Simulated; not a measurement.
Computed results, one entry a study.

## Simulated STM of Ir(110)-(1x2)-Gd surface alloy

The cell holds 10 atoms: 9 Ir and 1 Gd. Cell: a = 7.680 Å, b = 2.715 Å, c = 23.611 Å, α = 90.0°, β = 90.0°, γ = 90.0°. Vacuum lies along c.

```xyz
10
Lattice="7.6800 0.0000 0.0000 0.0000 2.7153 0.0000 0.0000 0.0000 23.6106" Properties=species:S:1:pos:R:3
Ir    0.0000    0.0000    8.5000
Ir    3.8400    0.0000    8.5000
Ir    1.9200    1.3576    9.8576
Ir    5.7600    1.3576    9.8576
Ir    0.0000    0.0000   11.0941
Ir    3.8400    0.0000   11.2278
Ir    1.9063    1.3576   12.6193
Ir    5.7737    1.3576   12.6193
Ir    0.0000    0.0000   13.7955
Gd    3.8400    0.0000   14.2371
```

* method: plane-wave DFT, PBE-D3(BJ), built-in PAW; Tersoff-Hamann images (and 1 further level or step)
* program: unnamed code
* settings of one run: cutoff 420 eV, 8×22×1 k-mesh, Fermi-Dirac occupations, smearing width 0.05 eV, collinear spin, surface Ir(110)-(1x2)-Gd surface alloy, biases (-0.1, -0.5, -1, 0.1, 0.5, 1) V, heights (3, 4.5) Å, PAW set soft 2, starting moments 0 0 0 0 0 0 0 0 0 7 μB
* cost: 4 runs, 22 min in all on 4 threads of Intel Xeon Platinum 8488C (Sapphire Rapids), shared host (the runs of this entry)
* notes: The run is spin-polarised, with a total moment of 6.64 μB a cell (absolute 7.80). The program’s warnings: xc potential rough in thin density. Windows of 0.1 eV or less hold few states of the mesh, so their images are sensitive to sampling. The in-plane cell was held at the value typed in, not relaxed. Spin-orbit coupling is left out, which matters for the bands of elements this heavy.
* work function: 2.97 eV
* filled states, sample bias -0.1 V, setpoint the mean density at 3 Å: corrugation 1.0 Å, highest 1.4 Å off the nearest upper atom (Gd)
* filled states, sample bias -0.1 V, setpoint the mean density at 4.5 Å: corrugation 0.83 Å, highest 1.4 Å off the nearest upper atom (Gd)
* filled states, sample bias -0.5 V, setpoint the mean density at 3 Å: corrugation 0.80 Å, highest 1.4 Å off the nearest upper atom (Gd)
* filled states, sample bias -0.5 V, setpoint the mean density at 4.5 Å: corrugation 0.65 Å, highest 1.4 Å off the nearest upper atom (Gd)
* filled states, sample bias -1 V, setpoint the mean density at 3 Å: corrugation 0.49 Å, highest 1.4 Å off the nearest upper atom (Gd)
* filled states, sample bias -1 V, setpoint the mean density at 4.5 Å: corrugation 0.40 Å, highest 1.4 Å off the nearest upper atom (Gd)
* empty states, sample bias +0.1 V, setpoint the mean density at 3 Å: corrugation 0.29 Å, highest 1.4 Å off the nearest upper atom (Gd)
* empty states, sample bias +0.1 V, setpoint the mean density at 4.5 Å: corrugation 0.18 Å, highest 1.4 Å off the nearest upper atom (Gd)
* empty states, sample bias +0.5 V, setpoint the mean density at 3 Å: corrugation 1.1 Å, highest 1.4 Å off the nearest upper atom (Gd)
* empty states, sample bias +0.5 V, setpoint the mean density at 4.5 Å: corrugation 0.88 Å, highest 1.4 Å off the nearest upper atom (Gd)
* empty states, sample bias +1 V, setpoint the mean density at 3 Å: corrugation 1.8 Å, highest 1.4 Å off the nearest upper atom (Gd)
* empty states, sample bias +1 V, setpoint the mean density at 4.5 Å: corrugation 1.6 Å, highest 1.4 Å off the nearest upper atom (Gd)

The bright spots lie over a site between the upper atoms in the filled states and over a site between the upper atoms in the empty states, with corrugations from 0.18 to 1.8 Å. Between 3 and 5 Å the density falls as exp(−2κz) with κ from 0.76 to 0.92 Å⁻¹, so the current drops by a factor of 4.6 to 6.3 per ångström.

[Logs are printed without paths, hosts, clocks, repeated set-up lines and the standing remarks that a program may print on its own settings, such as how far it seeks lower states.]

[Hosts, paths, dates, database ids (printed as entryN), source tags and the programs' standing remarks are cut or masked in the printed files.]
